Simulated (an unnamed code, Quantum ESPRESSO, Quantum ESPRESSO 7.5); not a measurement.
# The work function of Rh(100), 5 layers, one monolayer of Li on top sites, level by level

How much energy does it take to lift an electron out of Rh(100), 5 layers, one monolayer of Li on top sites, and how far do the settings matter?

Program: Quantum ESPRESSO 7.5. Level of theory: plane-wave DFT, PBE, GBRV ultrasoft pseudopotentials (geometry and cross-check by the unnamed code with PAW datasets; geometry under PBE). Results are calculated unless marked as measured.

This is a report of a sequence of runs, with most program output left out.

### 1. The structure

The cell holds 6 atoms: 5 Rh and 1 Li. Cell: a = 2.687 Å, b = 2.687 Å, c = 26.600 Å, α = 90.0°, β = 90.0°, γ = 90.0°. It derives from Rh. Vacuum lies along c.

### 2. Relaxation with the unnamed code

The geometry comes first, from a plane-wave PAW code, so that the later runs on this slab share one structure.

The input, input.yaml:

```yaml
crystal:
  lattice:
    - [2.6870057685, 0.0, 0.0]
    - [0.0, 2.6870057685, 0.0]
    - [0.0, 0.0, 26.6]
  atoms:
    - { symbol: Rh, position: [0.0, 0.0, 0.3120300752] }
    - { symbol: Rh, position: [0.5, 0.5, 0.3834586466] }
    - { symbol: Rh, position: [0.0, 0.0, 0.454887218] }
    - { symbol: Rh, position: [0.5, 0.5, 0.5263157895] }
    - { symbol: Rh, position: [0.0, 0.0, 0.5977443609] }
    - { symbol: Li, position: [0.0, 0.0, 0.6992481203] }
kpoints:
  mp_grid: { grid: [10, 10, 1] }
hamiltonian:
  xc: pbe
scf:
  occupations: { method: fermi_dirac, width: 0.1 }
  convergence: { dr2_threshold: 1.0e-08 }
efield:
  axis: 3
  dipole_correction: true
  ramp_position: 0.97
  ramp_width: 0.04
relax:
  f_tol: 0.01
  constraints: [{ sites: [0, 1, 2] }]
output:
  write_potential: true
  write_density: true
  volumetric_format: npy
```

Started as:

```bash
dft run input.yaml --threads 4 --pin off --max-ram 8192MiB --backend cpu --events-out ev --progress --plain --runs-dir out
```

Run time: 23 s. Hardware: 4 threads of Arm Neoverse V2, shared host; peak memory 0.56 GiB.

The steps of the relaxation:

| step | energy less that of the first step (eV) | largest force component (eV/Å) |
| --- | --- | --- |
| 1 | 0.0000 | 0.7476 |
| 2 | -0.1035 | 0.1192 |
| 3 | -0.1103 | 0.0340 |
| 4 | -0.1108 | 0.0040 |

Forces are held to the 8 operations that the run works with; a distortion that breaks them can't arise in this run.

The atoms that moved most (Å):

| atom | dx | dy | dz | length |
| --- | --- | --- | --- | --- |
| Li6 | 0.000 | 0.000 | -0.284 | 0.284 |
| Rh4 | 0.000 | 0.000 | 0.068 | 0.068 |
| Rh5 | 0.000 | 0.000 | 0.015 | 0.015 |

Final coordinates:

```xyz
6
Lattice="2.6870 0.0000 0.0000 0.0000 2.6870 0.0000 0.0000 0.0000 26.6000" Properties=species:S:1:pos:R:3
Rh    0.0000    0.0000    8.3000
Rh    1.3435    1.3435   10.2000
Rh    0.0000    0.0000   12.1000
Rh    1.3435    1.3435   14.0679
Rh    0.0000    0.0000   15.9147
Li    0.0000    0.0000   18.3156
```

The relaxation lowers the energy by 18 meV an atom. Held were the atoms numbered 1, 2 and 3; the forces quoted are those on the free ones.

Numbers from this step:

- free energy: -32217.4055 eV
- energy at zero smearing: -32217.2715 eV
- smearing term TS: 0.2680 eV
- Fermi energy: 5.727 eV
- symmetry operations: 8
- work function of the upper face: 3.794 eV
- work function of the lower face: 5.046 eV
- dipole along the normal: 0.04992 e·Å

### 3. Ground state

The two faces differ, so the slab has a dipole. tefield with eamp = 0 and dipfield cancel the false field of the periodic images; the ramp (emaxpos, eopreg) must lie in the vacuum. pw.x drops all symmetry for this, which costs k-points.

Level of this step: plane-wave DFT, PBE, GBRV ultrasoft pseudopotentials (Quantum ESPRESSO 7.5).

The input, scf.in:

```
&control
  prefix = 'scf'
  outdir = './out'
  pseudo_dir = './pseudo'
  calculation = 'scf'
  tprnfor = .true.
  tefield = .true.
  dipfield = .true.
/
&system
  ibrav = 0
  nat = 6
  ntyp = 2
  ecutwfc = 40
  ecutrho = 200
  occupations = 'smearing'
  smearing = 'mv'
  degauss = 0.02
  edir = 3
  emaxpos = 0.97
  eopreg = 0.04
  eamp = 0.0
/
&electrons
  conv_thr = 1e-07
  mixing_beta = 0.4
  electron_maxstep = 120
  mixing_mode = 'local-TF'
/
ATOMIC_SPECIES
  Rh  102.9055  rh_pbe_v1.4.uspp.F.UPF
  Li  6.9400  li_pbe_v1.4.uspp.F.UPF
CELL_PARAMETERS angstrom
  2.68700576850000 0.00000000000000 0.00000000000000
  0.00000000000000 2.68700576850000 0.00000000000000
  0.00000000000000 0.00000000000000 26.60000000000000
ATOMIC_POSITIONS crystal
  Rh  0.000000000000 0.000000000000 0.312030075200
  Rh  0.500000000000 0.500000000000 0.383458646600
  Rh  0.000000000000 0.000000000000 0.454887218000
  Rh  0.500000000000 0.500000000000 0.528869794648
  Rh  -0.000000000000 0.000000000000 0.598297182153
  Li  -0.000000000000 0.000000000000 0.688556018274
K_POINTS automatic
  10 10 1 0 0 0
```

Started as:

```bash
OMP_NUM_THREADS=1 mpirun -n 4 pw.x -nk 4 -in scf.in > scf.out
```

Read from the output:

| Quantity | Value |
| --- | --- |
| free energy | -11841.5871 eV |
| Fermi energy | 5.357 eV |
| dipole along the normal | 0.05053 e·Å |

The run needed 70 iterations to bring the estimated error under 1e-07 Ry; the largest force on any atom, held or free, is 0.59 eV/Å.

### 4. Potential by pp.x

The vacuum level is read from the electrostatic potential (plot_num = 11), averaged over planes.

The input, pot.in:

```
&inputpp
  prefix = 'scf'
  outdir = './out'
  filplot = 'pot.dat'
  plot_num = 11
/
```

Started as:

```bash
OMP_NUM_THREADS=1 mpirun -n 4 pp.x -in pot.in > pot.out
```

Read from the output:

- work function of the upper face: 3.791 eV
- slope of the potential above: 0.001424 eV/Å
- upper vacuum line continued to the top atoms, over the Fermi level: 3.783 eV
- work function of the lower face: 5.058 eV
- slope of the potential below: -1.71e-4 eV/Å
- lower vacuum line continued to the bottom atoms, over the Fermi level: 5.057 eV

The potential energy, planar mean oscillates, so the rows of the table below give means over windows of 1.94 Å about each position, cut where the curve ends. Its maxima inside the range that stand out by 2 % of the span (Å: eV): 9.2: -3.13, 11.2: -3.42, 13.1: -2.47, 15.0: -3.95, 17.2: 2.32. Its minima: 8.3: -15.7, 10.2: -16.0, 12.1: -15.9, 14.1: -16.0, 16.0: -15.6, 18.4: -3.79.

Electrostatic potential energy of an electron, with the sawtooth; zero at the Fermi level. Potential energy, planar mean against z; means over each step:

| z (Å) | potential energy, planar mean (eV) |
| --- | --- |
| 0.97 | 5.04 |
| 2.91 | 5.06 |
| 4.85 | 5.04 |
| 6.79 | 2.39 |
| 8.73 | -9.58 |
| 10.67 | -9.96 |
| 12.61 | -9.52 |
| 14.55 | -10.3 |
| 16.49 | -6.58 |
| 18.43 | -1.51 |
| 20.37 | 3.06 |
| 22.31 | 3.77 |
| 24.25 | 3.79 |
| 26.19 | 4.01 |

Electrostatic potential energy in the ca plane at fractional y = 0.000, with atoms of Rh and Li within 0.2 Å of it. With pseudopotentials it is smooth inside the atoms' cores, unlike the true potential.

Values in eV, 5 rows by 16 columns, each cell a mean:
```
 -6   2 -25 -41  -2   1 -33 -33  -4 -14  -1   3   4   4   4   4
 -1   0  -6 -13   0   0 -10  -9   1  -3   1   3   4   4   4   4
  0  -1  -1  -2   0  -1  -1  -1   2  -1   2   3   4   4   4   4
 -2   1 -14 -24   0   0 -19 -18  -1  -7   0   3   4   4   4   4
 -8   2 -29 -45  -3   1 -38 -37  -6 -15  -2   3   4   4   4   4
```
Columns run along c (16.0 Å, from fractional 0.34 to 0.94 of the cell; values clipped at the 3rd and 97th percentile), rows up along a (2.7 Å). Atoms in or near the plane, at fractional coordinates: Rh at (0.45, 0.00), Rh at (0.60, 0.00), Li at (0.69, 0.00).

The vacuum is flat to 1.4 meV/Å, so its level is well defined. Inside the slab the curve depends on the local part of the pseudopotentials; only the vacuum level has a meaning of its own.

### 5. Planar and running averages

average.x takes the planar mean and smooths it over a window of one repeat.

The input, avg.in:

```
1
pot.dat
1.0
560
3
3.5904796368
```

Started as:

```bash
OMP_NUM_THREADS=1 average.x < avg.in > avg.out
```

This step gave:

```
average.x's running mean inside the slab, on the run's own zero                  : -4.595 eV
mean potential by an exact Fourier window inside the slab, on the run's own zero : -4.591 eV
```

The potential energy (planar mean) oscillates, so the rows of the table below give means over windows of 1.9 Å about each position, cut where the curve ends. Its maxima inside the range that stand out by 2 % of the span (Å: eV): 9.3: -3.05, 11.2: -3.34, 13.1: -2.49, 15.0: -3.95, 17.2: 2.34. Its minima: 8.3: -15.7, 10.2: -16.0, 12.1: -15.9, 14.1: -16.0, 15.9: -15.7, 18.4: -3.79.

Electrostatic potential energy of an electron, with the sawtooth; zero at the Fermi level; window 1.9000 Å. Potential energy against z; means over each step:

| z (Å) | planar mean (eV) | running mean (eV) |
| --- | --- | --- |
| 0.95 | 5.03 | 4.96 |
| 2.85 | 5.06 | 5.06 |
| 4.75 | 5.05 | 5.03 |
| 6.65 | 3.28 | 1.98 |
| 8.55 | -9.48 | -8.93 |
| 10.45 | -9.96 | -9.93 |
| 12.35 | -9.69 | -9.65 |
| 14.25 | -10.1 | -10.0 |
| 16.15 | -8.56 | -7.60 |
| 18.05 | -1.20 | -1.17 |
| 19.95 | 2.34 | 1.96 |
| 21.85 | 3.75 | 3.72 |
| 23.75 | 3.79 | 3.79 |
| 25.65 | 3.97 | 4.05 |

Where the running mean is not flat inside, average.x's window, rounded to the grid, doesn't match the spacings there.

### 6. Valence density

The density shows how far the electrons spill into the vacuum.

The input, rho.in:

```
&inputpp
  prefix = 'scf'
  outdir = './out'
  filplot = 'rho.dat'
  plot_num = 0
/
```

Started as:

```bash
OMP_NUM_THREADS=1 mpirun -n 4 pp.x -in rho.in > rho.out
```

Read from the output:

```
electrons by integration : 78.00 e
```

Mean over planes. Valence density, planar mean against z:

| z (Å) | valence density, planar mean (e/Å³) |
| --- | --- |
| 4.5 | 1.0e-4 |
| 5.0 | 3.6e-4 |
| 5.5 | 0.00133 |
| 6.0 | 0.00484 |
| 6.5 | 0.0181 |
| 7.0 | 0.0699 |
| 7.5 | 0.339 |
| 8.0 | 1.54 |
| 8.5 | 1.66 |
| 9.0 | 0.601 |
| 9.5 | 0.593 |
| 10.0 | 1.66 |
| 10.5 | 1.55 |
| 11.0 | 0.487 |
| 11.5 | 0.779 |
| 12.0 | 1.67 |
| 12.5 | 1.32 |
| 13.0 | 0.405 |
| 13.5 | 0.839 |
| 14.0 | 1.67 |
| 14.5 | 1.24 |
| 15.0 | 0.472 |
| 15.5 | 1.31 |
| 16.0 | 1.65 |
| 16.5 | 0.745 |
| 17.0 | 0.182 |
| 17.5 | 0.0901 |
| 18.0 | 0.205 |
| 18.5 | 0.389 |
| 19.0 | 0.0432 |
| 19.5 | 0.0258 |
| 20.0 | 0.0147 |
| 20.5 | 0.00696 |
| 21.0 | 0.00291 |
| 21.5 | 0.00113 |
| 22.0 | 4.3e-4 |
| 22.5 | 1.6e-4 |

Valence density in the ca plane at fractional y = 0.000, with atoms of Rh and Li within 0.2 Å of it. It is the smooth field of the valence electrons, not physical close to the nuclei.

Ten steps, logarithmic in the rise over the least value, from '0' (0 e/Å³) to '9' (11 e/Å³), each cell a mean:
```
53222358897422224788853148720000000000000000
43222246875322223578642113210000000000000000
32222234443222222344421110000000000000000000
22232223332223322233221110000000000000000000
22232223333222222333321111000000000000000000
32222235664322223466532111100000000000000000
53222258886322224688852136510000000000000000
63212368188422224883963259830000000000000000
```
Columns run along c (16.0 Å, from fractional 0.34 to 0.94 of the cell), rows up along a (2.7 Å). Atoms in or near the plane, at fractional coordinates: Rh at (0.45, 0.00), Rh at (0.60, 0.00), Li at (0.69, 0.00).

The density integrates to 78.000 electrons, as the 78 of the input ask.

### 7. Projections on atomic orbitals

Projections on atomic orbitals tell which layers and orbitals hold the states near the zero of energy.

The input, pdos.in:

```
&projwfc
  prefix = 'scf'
  outdir = './out'
  filpdos = 'pdos'
  Emin = -2.643
  Emax = 9.357
  DeltaE = 0.1
  ngauss = 0
  degauss = 0.01
/
```

Started as:

```bash
OMP_NUM_THREADS=1 mpirun -n 4 projwfc.x -in pdos.in > pdos.out
```

Read from the output:

* spilling of the projection: 9.00e-4

Projected DOS an atom over height of the atomic layer and energy from the Fermi level. Columns are the atomic layers from the bottom up.

Ten even steps from '_' (0.00 states/eV) to '@' (2.50 states/eV), each cell a mean:
```
----------..
**##%%##**::
##**==++**..
@@++====##..
@@==**++%%..
##==**++%%..
##====++**__
@@++++**@@__
****##****__
**##@@**%%__
++==**==++__
++++==++==__
==**--**++__
==%%==##==__
--%%##%%++__
..**%%**::__
__--==--..__
____________
____________
____________
____________
____________
```
Columns: height of the atomic layer (Å) from 8.3 to 18.3 (not evenly spaced); rows upwards: energy from the Fermi level (eV) from -8.00 to 1.000.

The atomic orbitals miss 0.1 % of the occupied states; for empty states the projections can miss much more.

### 8. SCF with pw.x: open boundaries by the effective screening medium

The effective screening medium with bc1 puts vacuum on both sides and removes the images along the normal. The slab must sit about z = 0, symmetry is kept, and the .esm1 file holds the planar potential.

The input, esm.in:

```
&control
  prefix = 'esm'
  outdir = './out'
  pseudo_dir = './pseudo'
  calculation = 'scf'
  tprnfor = .true.
/
&system
  ibrav = 0
  nat = 6
  ntyp = 2
  ecutwfc = 40
  ecutrho = 200
  occupations = 'smearing'
  smearing = 'mv'
  degauss = 0.02
  assume_isolated = 'esm'
  esm_bc = 'bc1'
/
&electrons
  conv_thr = 1e-07
  mixing_beta = 0.4
  electron_maxstep = 120
  mixing_mode = 'local-TF'
/
ATOMIC_SPECIES
  Rh  102.9055  rh_pbe_v1.4.uspp.F.UPF
  Li  6.9400  li_pbe_v1.4.uspp.F.UPF
CELL_PARAMETERS angstrom
  2.68700576850000 0.00000000000000 0.00000000000000
  0.00000000000000 2.68700576850000 0.00000000000000
  0.00000000000000 0.00000000000000 26.60000000000000
ATOMIC_POSITIONS crystal
  Rh  0.000000000000 0.000000000000 -0.188262971537
  Rh  0.500000000000 0.500000000000 -0.116834400137
  Rh  0.000000000000 0.000000000000 -0.045405828737
  Rh  0.500000000000 0.500000000000 0.028576747911
  Rh  -0.000000000000 0.000000000000 0.098004135416
  Li  -0.000000000000 0.000000000000 0.188262971537
K_POINTS automatic
  10 10 1 0 0 0
```

Started as:

```bash
OMP_NUM_THREADS=1 mpirun -n 4 pw.x -nk 4 -in esm.in > esm.out
```

Residual by cycle:

cycle, log10 residual and a bar from the least value:
```
        1        3.6 
        2        4.3 #####################
        3        4.3 ####################
        4        4.4 ########################
        5        4.4 ########################
        6        4.4 ########################
        7        4.6 ############################
        8        4.6 ############################
        9        4.6 ##############################
       10        4.6 ##############################
```

The run ended with an error.

After 10 cycles the residual stands at 41670.

The message is a late symptom: the SCF loop had diverged, with an estimated accuracy of 4.17e+04 Ry in its last cycle.

### 9. Ground state: revPBE, GBRV ultrasoft

Next, another level on the same atoms.

Level of this step: plane-wave DFT, revPBE, GBRV ultrasoft pseudopotentials made under PBE (Quantum ESPRESSO 7.5). input_dft overrides the functional of the files.

gbrv-revpbe.in is the input of step 8 with these lines changed:

```diff
@@ -1,3 +1,3 @@
 &control
-  prefix = 'esm'
+  prefix = 'gbrv-revpbe'
   outdir = './out'
@@ -13,2 +13,3 @@
   ecutrho = 200
+  input_dft = 'revpbe'
   occupations = 'smearing'
```

Started as:

```bash
OMP_NUM_THREADS=1 mpirun -n 4 pw.x -nk 4 -in gbrv-revpbe.in > gbrv-revpbe.out
```

Residual by cycle:

cycle, log10 residual and a bar from the least value:
```
        1        3.6 
        2        4.3 #####################
        3        4.3 ####################
        4        4.4 ########################
        5        4.4 ########################
        6        4.4 ########################
        7        4.6 ############################
        8        4.6 ############################
        9        4.6 ##############################
       10        4.6 ##############################
```

The run ended with an error.

After 10 cycles the residual stands at 41164.

The message is a late symptom: the SCF loop had diverged, with an estimated accuracy of 4.12e+04 Ry in its last cycle.

### 10. Ground state: PBEsol, GBRV ultrasoft

Level of this step: plane-wave DFT, PBEsol, GBRV ultrasoft pseudopotentials (Quantum ESPRESSO 7.5).

gbrv-pbesol.in is the input of step 9 with these lines changed:

```diff
@@ -1,3 +1,3 @@
 &control
-  prefix = 'gbrv-revpbe'
+  prefix = 'gbrv-pbesol'
   outdir = './out'
@@ -13,3 +13,2 @@
   ecutrho = 200
-  input_dft = 'revpbe'
   occupations = 'smearing'
@@ -27,4 +26,4 @@
 ATOMIC_SPECIES
-  Rh  102.9055  rh_pbe_v1.4.uspp.F.UPF
-  Li  6.9400  li_pbe_v1.4.uspp.F.UPF
+  Rh  102.9055  rh_pbesol_v1.4.uspp.F.UPF
+  Li  6.9400  li_pbesol_v1.4.uspp.F.UPF
 CELL_PARAMETERS angstrom
```

Started as:

```bash
OMP_NUM_THREADS=1 mpirun -n 4 pw.x -nk 4 -in gbrv-pbesol.in > gbrv-pbesol.out
```

Residual by cycle:

cycle, log10 residual and a bar from the least value:
```
        1        3.6 ###
        3        4.3 ########################
        5        4.4 ###########################
        6        4.4 ###########################
        8        4.4 ############################
       10        4.5 ##############################
       12        3.5 
       14        4.5 ##############################
       16        4.5 ##############################
       17        4.5 ##############################
       19        4.5 ##############################
       21        4.5 #############################
```

The run ended with an error.

After 21 cycles the residual stands at 29143, against 3967 at cycle 11 and a least value of 3147.

The message is a late symptom: the SCF loop had diverged, with an estimated accuracy of 2.91e+04 Ry in its last cycle.

### 11. Ground state: rev-vdW-DF2, GBRV ultrasoft

Level of this step: plane-wave DFT, rev-vdW-DF2, GBRV ultrasoft pseudopotentials made under PBE (Quantum ESPRESSO 7.5). input_dft overrides the functional of the files.

gbrv-vdw-df2-b86r.in is the input of step 10 with these lines changed:

```diff
@@ -1,3 +1,3 @@
 &control
-  prefix = 'gbrv-pbesol'
+  prefix = 'gbrv-vdw-df2-b86r'
   outdir = './out'
@@ -13,2 +13,3 @@
   ecutrho = 200
+  input_dft = 'vdw-df2-b86r'
   occupations = 'smearing'
@@ -26,4 +27,4 @@
 ATOMIC_SPECIES
-  Rh  102.9055  rh_pbesol_v1.4.uspp.F.UPF
-  Li  6.9400  li_pbesol_v1.4.uspp.F.UPF
+  Rh  102.9055  rh_pbe_v1.4.uspp.F.UPF
+  Li  6.9400  li_pbe_v1.4.uspp.F.UPF
 CELL_PARAMETERS angstrom
```

Started as:

```bash
OMP_NUM_THREADS=1 mpirun -n 4 pw.x -nk 4 -in gbrv-vdw-df2-b86r.in > gbrv-vdw-df2-b86r.out
```

Residual by cycle:

cycle, log10 residual and a bar from the least value:
```
        1        3.6 
        2        4.3 ######################
        3        4.3 #####################
        4        4.4 ########################
        5        4.4 ########################
        6        4.4 ########################
        7        4.5 ############################
        8        4.5 ############################
        9        4.6 ##############################
       10        4.6 ##############################
```

The program stopped the run after its cycles had begun.

After 10 cycles the residual stands at 39134.

The message: “c_bands (1): too many bands are not converged”. The message is a late symptom: the SCF loop had diverged, with an estimated accuracy of 3.91e+04 Ry in its last cycle.

(Continued in part 2 of 2.)

[Logs are printed without paths, hosts, clocks, repeated set-up lines and the standing remarks that a program may print on its own settings, such as how far it seeks lower states.]

[Hosts, paths, dates, database ids (printed as entryN), source tags and the programs' standing remarks are cut or masked in the printed files.]

[Maps of the electrostatic potential energy from the unnamed code leave out the sawtooth potential of an applied field or a dipole correction, so their vacuum need not be flat; planar profiles and work functions include it.]
